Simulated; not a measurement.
## What other settings do to the phonons of Hf2CF2 monolayer

Wanted: the effect of changed and faulty phonon settings on Hf2CF2 monolayer.

Program: an electronic-structure code. Level of theory: DFT PBEsol, scalar-relativistic, plane waves, PAW; PAW set soft_1. Results are calculated unless marked as measured.

## Step 1: Set-up

The cell holds 5 atoms: 1 C, 2 Hf and 2 F. Cell: a = 3.235 Å, b = 3.235 Å, c = 33.200 Å, α = 90.0°, β = 90.0°, γ = 120.0°. Vacuum lies along c.

## Step 2: Zone-centre response

The cell comes from relaxations at this level that are not shown. The zone centre comes first: it holds the modes that light can see, as far as symmetry allows. No field response is asked, since the mesh shows no gap.

The input, input.yaml:

```yaml
crystal:
  lattice:
    - [3.234635814, 0.0, 0.0]
    - [-1.617317907, 2.801276787, 0.0]
    - [0.0, 0.0, 33.2]
  atoms:
    - { symbol: C, position: [0.0, 0.0, 0.3012048193] }
    - { symbol: Hf, position: [0.3333333333, 0.6666666667, 0.3372488151] }
    - { symbol: Hf, position: [0.6666666667, 0.3333333333, 0.2651608235] }
    - { symbol: F, position: [0.6666666667, 0.3333333333, 0.3773774124] }
    - { symbol: F, position: [0.3333333333, 0.6666666667, 0.2250322262] }
  periodic: [true, true, false]
kpoints:
  mp_grid: { grid: [12, 12, 1] }
hamiltonian:
  xc: pbesol
  pseudopotentials: { kind: paw, paw: { folder: soft_1 }, xc_functional: pbe }
scf:
  occupations: { method: methfessel_paxton, width: 0.2 }
output:
  eigenvalues: true
phonons:
  method: dfpt
```

Launch:

```bash
> dft run input.yaml --threads 4 --pin off --max-ram 16384MiB --backend cpu --events-out ev --progress --plain --runs-dir out
```

Numbers of over 12 decimals in the logs are rounded to 6 here.

Log:

```text
Warning: crystal.symmetry: narrowed to the stabiliser of the run's FFT grids — unitary ops 12 → 6. A phonons.method: dfpt run fills in the rows of the dynamical matrix that it does not solve by its symmetry operations, which is exact only for operations that map its FFT grids onto themselves: filled in by any other, the frequencies could depend on the order in which like atoms are typed, or, by more than the grids' own error, on where the crystal sits among the grids' points. Excluded: 6 operations. The run can therefore solve more perturbations, solve them on more k-points, or both, and cost more. [rest of the remark cut]
Engine: dft, aarch64-unknown-linux-gnu
Pseudopotentials: kind: paw
Pseudopotential: C, paw, valence charge 4, recommended cutoff 420 eV (normal), soft_1/C.paw
Pseudopotential: Hf, paw, valence charge 26, recommended cutoff 420 eV (normal), soft_1/Hf.paw
Pseudopotential: F, paw, valence charge 7, recommended cutoff 420 eV (normal), soft_1/F.paw
Functional definition: PBEsol
  exchange = pbesol_x
  correlation = pbesol_c
Crystal: 5 atoms, lattice volume = 300.829 Å³
Basis set: ecut = 420 eV, 6003 PW (Γ), exchange–correlation on 48×48×450 points (8 copies of the dense FFT grid, shifted against one another)
Bands: 42, of which v1, the nominal top of the filled ones, is band 35 counted from 1 (34 counted from 0)
Symmetry: 12 space group operations
k-points: 43 of 144 (irreducible under 2 space group operations, time reversal used)
Non-local potential: C, projectors of the file, l = 0: 2, l = 1: 2, l = 2: 1
Non-local potential: Hf, projectors of the file, l = 0: 3, l = 1: 2, l = 2: 2, l = 3: 3
Non-local potential: F, projectors of the file, l = 0: 2, l = 1: 2, l = 2: 1
PAW form: soft (Blöchl's): semilocal exchange-correlation on the pseudo side does not see the compensation charge
PAW frozen core: C, regenerated for the run's functional, and the local potential with it (the file was generated under x = pbe(κ = 0.804, μ = 0.219515), c = pbe(β = 0.066725))
PAW frozen core: Hf, regenerated for the run's functional, and the local potential with it (the file was generated under x = pbe(κ = 0.804, μ = 0.219515), c = pbe(β = 0.066725))
PAW frozen core: F, regenerated for the run's functional, and the local potential with it (the file was generated under x = pbe(κ = 0.804, μ = 0.219515), c = pbe(β = 0.066725))
PAW one-centre angular grid: C, 110 points (default); XC on 64 Gauss nodes
PAW one-centre angular grid: Hf, 590 points (default); XC on 64 Gauss nodes
PAW one-centre angular grid: F, 110 points (default); XC on 64 Gauss nodes
Initial density: superposition of atomic densities (neutral atoms: chi_scale 0, normalization atom)
Initial wavefunctions: pseudopotential atomic-orbital guess
Functional: x = pbesol(κ = 0.804, μ = 0.123457), c = pbesol(β = 0.046)
SCF iter   1: F=—  HF=-33055.436256 eV  |F-HF|=—  |Δ(HF+E_count)|=         —  Δρ=5.51e-2  dr2=1.78e1  ethr=3.10e-3  ⟨swp⟩=11.0  Hψ=10843  notcnv=0
preconditioner: auto → LDOS  [metal: Δε(μ)=0.077 eV  Ē_g=17.574 eV  σ=0.200 eV  W_gap=0.31  n_scr=22 (ndim 8)  ℏωp=17.4 eV  f_vac=0.770  D(μ)=0.77/eV (n_scr^D=6)  β→1.0]
SCF iter   2: F=—  HF=-33060.085509 eV  |F-HF|=—  |Δ(HF+E_count)|=    4.65e0  S|Δr|=    0.00e0  Δρ=9.14e-2  dr2=3.85e1  ethr=3.10e-3  ⟨swp⟩=7.3  Hψ=5485  notcnv=0  defer=70
SCF iter   3: F=—  HF=-33051.535867 eV  |F-HF|=—  |Δ(HF+E_count)|=    8.55e0  S|Δr|=    0.00e0  Δρ=3.26e-2  dr2=3.55e0  ethr=3.10e-3  ⟨swp⟩=5.7  Hψ=5016  notcnv=0  defer=65
SCF iter   4: F=—  HF=-33050.713606 eV  |F-HF|=—  |Δ(HF+E_count)|=   8.22e-1  S|Δr|=    0.00e0  Δρ=8.18e-3  dr2=2.17e-1  ethr=3.10e-3  ⟨swp⟩=3.4  Hψ=4013  notcnv=0  defer=74
SCF iter   5: F=—  HF=-33050.671275 eV  |F-HF|=—  |Δ(HF+E_count)|=   4.23e-2  S|Δr|=    0.00e0  Δρ=3.65e-3  dr2=3.81e-2  ethr=3.10e-4  ⟨swp⟩=2.5  Hψ=3782  notcnv=0  defer=74
SCF iter   6: F=—  HF=-33050.658296 eV  |F-HF|=—  |Δ(HF+E_count)|=   1.30e-2  S|Δr|=    0.00e0  Δρ=1.01e-3  dr2=2.65e-3  ethr=5.44e-5  ⟨swp⟩=3.3  Hψ=3928  notcnv=0  defer=74
SCF iter   7: F=—  HF=-33050.657700 eV  |F-HF|=—  |Δ(HF+E_count)|=   5.96e-4  S|Δr|=    0.00e0  Δρ=2.39e-4  dr2=1.31e-4  ethr=3.78e-6  ⟨swp⟩=3.3  Hψ=4832  notcnv=0  defer=74
SCF iter   8: F=—  HF=-33050.657732 eV  |F-HF|=—  |Δ(HF+E_count)|=   3.21e-5  S|Δr|=    0.00e0  Δρ=1.27e-4  dr2=4.30e-5  ethr=1.88e-7  ⟨swp⟩=4.0  Hψ=5068  notcnv=0  defer=74
SCF iter   9: F=—  HF=-33050.657710 eV  |F-HF|=—  |Δ(HF+E_count)|=   2.22e-5  S|Δr|=    0.00e0  Δρ=3.07e-5  dr2=1.77e-6  ethr=6.14e-8  ⟨swp⟩=2.9  Hψ=3734  notcnv=0  defer=74
SCF iter  10: F=—  HF=-33050.657549 eV  |F-HF|=—  |Δ(HF+E_count)|=   1.61e-4  S|Δr|=    0.00e0  Δρ=1.60e-5  dr2=4.85e-7  ethr=2.53e-9  ⟨swp⟩=4.5  Hψ=5222  notcnv=0  defer=74
SCF iter  11: F=—  HF=-33050.657549 eV  |F-HF|=—  |Δ(HF+E_count)|=   3.96e-7  S|Δr|=    0.00e0  Δρ=2.42e-6  dr2=1.46e-8  ethr=6.93e-10  ⟨swp⟩=3.6  Hψ=3228  notcnv=0  defer=74
SCF iter  12: F=—  HF=-33050.657549 eV  |F-HF|=—  |Δ(HF+E_count)|=   7.43e-8  S|Δr|=    0.00e0  Δρ=5.73e-7  dr2=4.74e-10  ethr=2.08e-11  ⟨swp⟩=5.9  Hψ=5144  notcnv=2  defer=74
SCF iter  13: F=—  HF=-33050.657549 eV  |F-HF|=—  |Δ(HF+E_count)|=   1.19e-8  S|Δr|=    0.00e0  Δρ=1.18e-7  dr2=3.30e-11  ethr=1.00e-12  ⟨swp⟩=5.8  Hψ=5120  notcnv=2  defer=74
SCF iter  14: F=—  HF=-33050.657549 eV  |F-HF|=—  |Δ(HF+E_count)|=  5.09e-10  S|Δr|=    0.00e0  Δρ=5.24e-8  dr2=1.21e-11  ethr=1.00e-12  ⟨swp⟩=16.3  Hψ=32676  notcnv=2
SCF iter  15: F=-33050.657549 eV  HF=-33050.657549 eV  |F-HF|=2.18e-10  |Δ(HF+E_count)|=  1.96e-10  S|Δr|=    0.00e0  Δρ=1.07e-8  dr2=3.86e-13  ethr=1.00e-12  ⟨swp⟩=6.5  Hψ=19376  notcnv=0
SCF 1 converged in 15 iterations: F = -33050.657549 eV  dr2 = 3.86e-13
  Residual-converged pass: ⟨swp⟩=3.6  Hψ=2436  notcnv=2  max |occ|·‖R‖ = 2.1e-8 eV (tolerance 1.0e-8 eV)  dr2=3.86e-13  dr2_onsite=1.81e-13  max |Δocc| = 2.4e-13
  greatest PAW one-centre occupation: 0.998 electrons in one spin orbital (limit 2), on the Hf atom at site 2 (counted from 0), in its partial waves of l = 3
DFPT response loops at Γ: preconditioner auto → none (partly filled bands, converged f_vac=0.782); β = 0.50; Broyden in place of MSR1
SCF converged after 15 iterations
Stability not checked: this state was not tested for a lower state beside it, because cold or Methfessel-Paxton smearing, or corrected tetrahedra, fill the levels in a way that the test cannot read (fill_not_monotonic; see scf.lower_state_search)
Free energy (F): -33050.657549 eV
Harris-Foulkes:  -33050.657549 eV  (|F-HF|=2.18e-10)
Internal energy: -33050.656116 eV  (E = F + TS)
E sigma→0 (E₀):  -33050.657191 eV
Entropy (-TS):   -0.001433 eV (-0.287 meV/atom)
Fermi energy:    -3.655001 eV
--- Per-component energies (eV) ---
  E_band       = -1475.747428
  E_kinetic    = 1302.656778
  E_local      = -330473.566695  (includes V_loc(G=0)·N_el)
  E_nonlocal   = 332.464933
  E_hartree    = 164203.367402
  E_xc         = -729.552579
  E_vxc        = -765.621741  (∫ρ·V_xc dr)
  E_paw        = -15645.690585  (= ΣΔE_a)
  E_vpaw       = -278.417269  (= ΣTr[D̂ρ^β])
  E_aug_tail   = 0.001696  (compensation charges beyond the density's cutoff)
  E_ewald      = 147957.054837
  E_core_change = 2.608098  (= ΣΔE_core)
  E_smearing   = -0.001433  (= −TS)
  E_closure    = -0.000000  (closes the sum)
  Σ components = -33050.657549   (vs F -33050.657549, Δ=0.00e0)
--- Band table (eV; the first three rows and the last of 43) ---
  k-point 0: bands = [... 31 lower, -8.5535, -7.0202, -7.0202, -3.3861, -3.3861, -3.0536, -2.1671, -2.0072, ... 3 higher]
  k-point 1: bands = [... 31 lower, -8.4752, -7.2726, -7.0411, -3.7161, -3.2153, -2.9966, -1.9433, -1.8821, ... 3 higher]
  k-point 2: bands = [... 31 lower, -8.2971, -7.7897, -7.0781, -4.3591, -2.8197, -2.7259, -1.7744, -1.5793, ... 3 higher]
  k-point 42: bands = [... 31 lower, -8.6032, -8.0419, -7.5307, -3.6581, -3.6436, -0.6025, -0.5992, -0.4973, ... 3 higher]
  ° read free of the cell's end (the report's vacuum.weakly_bound_levels)
--- Phonons (Γ-DFPT): 10 representative perturbations + reference, on 43 of 144 k-points (Σ response iterations 53) ---
  ASR residual: 2.136e-5 → 0.000e0 eV/Å²; symmetrization residual: 3.948e-6 eV/Å²
  The last average, over the group as it would stand without the narrowing to the FFT grids, took up to 9.249e-7 eV/Å² of the zone centre's force constants
  ASR residual per site (eV/Å²): 2.01e-5 8.08e-6 8.87e-6 6.11e-6 2.14e-5
  Γ frequencies (cm⁻¹): 0.00 0.00 0.00 133.63 133.63 188.68 210.29 210.29 223.25 223.25 396.00 396.25 617.30 686.19 686.19
  non-analytic LO–TO correction: not included (Born effective charges unavailable; polar crystals: no LO–TO splitting at Γ)
```

Wall time 2.9 min (4 threads of Arm Neoverse V2, shared host); peak memory 2 GiB.

The column dr2 measures how far the density is from self-consistency, as an energy; F and HF (Harris–Foulkes) agree once it is small.

This step gave:

```yaml
gap_on_the_k_mesh: 0 eV
sum_rule_residual_before_enforcement: 2.14e-5 eV/Å²
point_group: -3m
area_per_atom: 1.812 Å²
highest_optical_mode_at_the_zone_centre_no_lo_to_term: 686.2 cm⁻¹
lowest_optical_zone_centre_mode: 133.6 cm⁻¹
```

Patterns of degenerate modes are one choice out of their space. Modes at Γ, with each element's share of the kinetic energy:

```
mode  frequency (cm⁻¹)  symmetry  C %  Hf %  F %
   1               0.0  acoustic    3    88    9
   2               0.0  acoustic    3    88    9
   3               0.0  acoustic    3    88    9
   4             133.6        Eg    0    95    5
   5             133.6        Eg    0    95    5
   6             188.7       A1g    0    87   13
   7             210.3        Eg    0     5   95
   8             210.3        Eg    0     5   95
   9             223.2        Eu    0     9   91
  10             223.2        Eu    0     9   91
  11             396.0       A2u    1     9   90
  12             396.2       A1g    0    13   87
  13             617.3       A2u   96     4    0
  14             686.2        Eu   97     3    0
  15             686.2        Eu   97     3    0
```

Displacements in mode 4 (133.6 cm⁻¹), the largest set to 1:
```
C1   0.00  0.00  0.00
Hf2  0.38  1.00  0.00
Hf3 -0.38 -1.00  0.00
F4   0.26  0.67  0.00
F5  -0.26 -0.67  0.00
```

Displacements in mode 14 (686.2 cm⁻¹), the largest set to 1:
```
C1   0.00  1.00  0.00
Hf2  0.00 -0.03  0.00
Hf3  0.00 -0.03  0.00
F4   0.00 -0.02  0.00
F5   0.00 -0.02  0.00
```

Before it was imposed, the acoustic sum rule was missed by 2.1e-5 eV/Å². Small misses are needed for a sound result but don't prove that mesh and cutoff are converged. The lowest optical mode is real, 134 cm⁻¹.

## Step 3: Response at finite wavevector

Stability and thermal properties need the whole zone. Linear response on a 4×4×1 q mesh gives force constants as far as a supercell of that size would.

input.yaml, as its differences from that of step 2:

```diff
@@ -23 +23,10 @@
   method: dfpt
+  qmesh: [4, 4, 1]
+  temperatures: { t_max: 1000, t_step: 50 }
+  qpath:
+    path:
+      - [0.0, 0.0, 0.0]
+      - [0.5, 0.0, 0.0]
+      - [0.33333333, 0.33333333, 0.0]
+      - [0.0, 0.0, 0.0]
+    npoints: 10
```

Log:

```text
[...]
Crystal: 5 atoms, lattice volume = 300.829 Å³
Basis set: ecut = 420 eV, 6003 PW (Γ), exchange–correlation on 48×48×450 points (8 copies of the dense FFT grid, shifted against one another)
Bands: 42, of which v1, the nominal top of the filled ones, is band 35 counted from 1 (34 counted from 0)
Symmetry: 12 space group operations
k-points: 19 of 144 (irreducible under 6 space group operations, time reversal used)
[...]
SCF iter   1: F=—  HF=-33055.435812 eV  |F-HF|=—  |Δ(HF+E_count)|=         —  Δρ=5.51e-2  dr2=1.78e1  ethr=3.10e-3  ⟨swp⟩=11.3  Hψ=4812  notcnv=0
[...]
SCF iter  15: F=-33050.657549 eV  HF=-33050.657549 eV  |F-HF|=1.38e-10  |Δ(HF+E_count)|=  2.11e-10  S|Δr|=    0.00e0  Δρ=1.12e-8  dr2=2.08e-13  ethr=1.00e-12  ⟨swp⟩=10.6  Hψ=8496  notcnv=1
SCF 1 converged in 15 iterations: F = -33050.657549 eV  dr2 = 2.08e-13
[...]
phonons: the bands overlap, so this run is a metal and interpolates without the dipole-dipole term. If the crystal is really an insulator or semiconductor, its LO-TO splitting is missing
NSCF: frozen V_eff on 19 k-points
WARN: eigensolver did not converge (k=1): 1 band(s) unlocked after 2 eigensolves, warm-restarted (20 sweeps on the last) at ethr=2.07e-12 eV (storage-precision floor; scheduled 1.00e-12 eV) (lowest unlocked band 41, counted from 0; max residual 4.10e-5 eV among the unlocked bands, 4.10e-5 eV over every band; other slots of this pass that fall short are told together in one closing line; warning suppressed until the next SCF loop or pass starts)
WARN: eigensolver did not converge in 6 slots of this pass, the one above among them; of largest residual over every band (k=4): 1 band(s) unlocked (lowest unlocked band 41, counted from 0; max residual 2.77e-3 eV among the unlocked bands, 2.77e-3 eV over every band); of lowest unlocked band (k=1): band 41
[...]
DFPT response loops at q = (0, 0, 0) (fractional): preconditioner auto → none (partly filled bands, converged f_vac=0.782); β = 0.50; Broyden in place of MSR1
[...]
SCF converged after 15 iterations
[...]
Free energy (F): -33050.657549 eV
[...]
Internal energy: -33050.656116 eV  (E = F + TS)
E sigma→0 (E₀):  -33050.657191 eV
Entropy (-TS):   -0.001433 eV (-0.287 meV/atom)
Fermi energy:    -3.655001 eV
[...]
--- Band table (eV; the first three rows and the last of 19) ---
  k-point 0: bands = [... 31 lower, -8.5535, -7.0202, -7.0202, -3.3861, -3.3861, -3.0536, -2.1671, -2.0072, ... 3 higher]
  k-point 1: bands = [... 31 lower, -8.4752, -7.2726, -7.0411, -3.7161, -3.2153, -2.9966, -1.9433, -1.8821, ... 3 higher]
  k-point 2: bands = [... 31 lower, -8.2971, -7.7897, -7.0781, -4.3591, -2.8197, -2.7259, -1.7744, -1.5793, ... 3 higher]
  k-point 18: bands = [... 31 lower, -8.4537, -8.4537, -7.4313, -3.1849, -2.3153, -2.3153, -0.6455, 0.0189, ... 3 higher]
  ° read free of the cell's end (the report's vacuum.weakly_bound_levels)
--- Phonons (Γ-DFPT): 10 representative perturbations + reference (Σ response iterations 53) ---
  ASR residual: 7.656e-6 → 0.000e0 eV/Å²; symmetrization residual: 4.894e-6 eV/Å²
[...]
ASR residual per site (eV/Å²): 7.66e-6 2.09e-6 1.18e-6 3.99e-6 7.58e-6
[...]
--- Phonons (arbitrary-q DFPT): 4 irreducible q on the 4×4×1 mesh ---
  q = [0.0000, 0.0000, 0.0000] (star 1, of the zone-centre solve; hermiticity 3.77e-7, symmetrization 3.61e-14, taken by the last average 7.08e-8): -0.00 0.00 0.00 133.63 133.63 188.68 210.29 210.29 223.25 223.25 396.00 396.25 617.30 686.19 686.19
  q = [0.0000, 0.2500, 0.0000] (star 6, 15 solved perturbations on 78 of 144 k-point pairs; hermiticity 1.97e-7, symmetrization 5.65e-11, taken by the last average 5.02e-7): 67.34 85.37 125.33 135.85 155.20 182.72 217.76 219.75 222.32 222.36 358.06 362.24 606.34 685.80 693.41
[...]
q = [0.2500, 0.2500, 0.0000] (star 6, 10 solved perturbations in 1110 linear systems a pass and spin channel, the states on 144 of 144 k-point pairs; hermiticity 1.46e-7, symmetrization 3.40e-11, taken by the last average 1.08e-7): 119.30 135.31 136.47 144.34 158.62 166.25 208.11 210.05 229.94 233.79 333.50 337.93 608.83 660.69 674.64
  sum rule: each row above includes the acoustic sum rule's correction from the zone centre's row sums; it moved no ω² by more than (0.42 cm⁻¹)²
  mesh force constants: q→R imaginary residual 3.68e-18; ASR residual 7.656e-6 → 0.000e0 eV/Å²; symmetrization residual 2.132e-14 eV/Å²
  interpolated dispersion: 31 rows × 15 modes
  density of states and harmonic sums: on the 24×24×1 q-mesh, interpolated from the force constants of a 4×4×1 supercell (no non-analytic term)
  largest difference from the sums on the solved wave vectors: F 4.42e-2 eV, S 5.81e-5 and C_V 1.39e-5 eV/K
  zero-point energy: 0.268133 eV/cell   skipped modes (ω ≤ 0): 5, of them read as no rigid motion or as one in doubt: 2 (2.083e-2 modes/cell left out, lowest -4.90 cm⁻¹)   left out of the sums: 1.74e-3 of the cell's modes: C_V's classical limit lies that fraction below 3 k_B per atom; for a crystal, a wire or a layer, F and S can be off by more, and a phonons.interpolated_qmesh denser along its periods is the remedy for the sampling
```

The job ended after 21 min (4 threads; peak memory 3.9 GiB).

This step gave:

* sum-rule residual before enforcement: 7.66e-6 eV/Å²
* lowest frequency on the path: -5.249 cm⁻¹
* highest frequency on the path or at a solved wavevector: 694.1 cm⁻¹
* lowest mode on the q mesh (acoustic modes at Γ apart): 50.67 cm⁻¹

Frequencies (cm⁻¹) solved at each irreducible wavevector; negative means imaginary. Frequencies by wavevector, by row:

```csv
q in reciprocal lattice units,star,mode 1,mode 2,mode 3,mode 4,mode 13,mode 14,mode 15
0 0 0,1,0,0,0,133.6,617.3,686.2,686.2
0 0.25 0,6,67.3,85.4,125.3,135.8,606.3,685.8,693.4
0 -0.5 0,3,50.7,128.5,136.4,138.8,613,648.6,679.9
0.25 0.25 0,6,119.3,135.3,136.5,144.3,608.8,660.7,674.6
```

Symmetry leaves 4 wavevectors to solve. The lowest mode among them, the acoustic zeros apart, lies at q = (0, -0.5, 0) and is real, 50.7 cm⁻¹. Between them the interpolated path dips to 5i cm⁻¹.

## Step 4: Test: finite displacements in a 5×5×3 supercell

The change under test: finite displacements in a 5×5×3 supercell. Against the base run the input also has a cap on SCF iterations.

This step: DFT PBEsol, scalar-relativistic, plane waves, PAW.

input.yaml, as its differences from that of step 3:

```diff
@@ -19,2 +19,3 @@
   occupations: { method: methfessel_paxton, width: 0.2 }
+  max_iter: 100
 output:
@@ -22,4 +23,4 @@
 phonons:
-  method: dfpt
-  qmesh: [4, 4, 1]
+  method: fd
+  supercell: [5, 5, 3]
   temperatures: { t_max: 1000, t_step: 50 }
```

Log:

```text
Error: 2 input errors — fix all and re-run
  1. invalid value for `phonons.supercell`: axis 0: the count 5 must divide kpoints.mp_grid.grid dimension 12 — the displaced supercells solve the k-mesh folded onto them, whose points must be the deck's own; the next dimension that the batch's repeats divide is 15
  2. invalid value for `phonons.supercell`: axis 1: the count 5 must divide kpoints.mp_grid.grid dimension 12 — the displaced supercells solve the k-mesh folded onto them, whose points must be the deck's own; the next dimension that the batch's repeats divide is 15
```

Wall time 0.02 s (4 threads); peak memory 0.033 GiB.

The program refused the input before any cycle.

The program's message: “Error: 2 input errors — fix all and re-run
  1. invalid value for `phonons.supercell`: axis 0: the count 5 must divide kpoints.mp_grid.grid dimension 12 — the displaced supercells solve the k-mesh fol …”

The fault put into the input: a supercell that doesn't divide the k mesh.

(Continued in part 2 of 2.)

[Logs are printed without paths, hosts, clocks, repeated set-up lines and the standing remarks that a program may print on its own settings, such as how far it seeks lower states.]

[Hosts, paths, dates, database ids (printed as entryN), source tags and the programs' standing remarks are cut or masked in the printed files.]
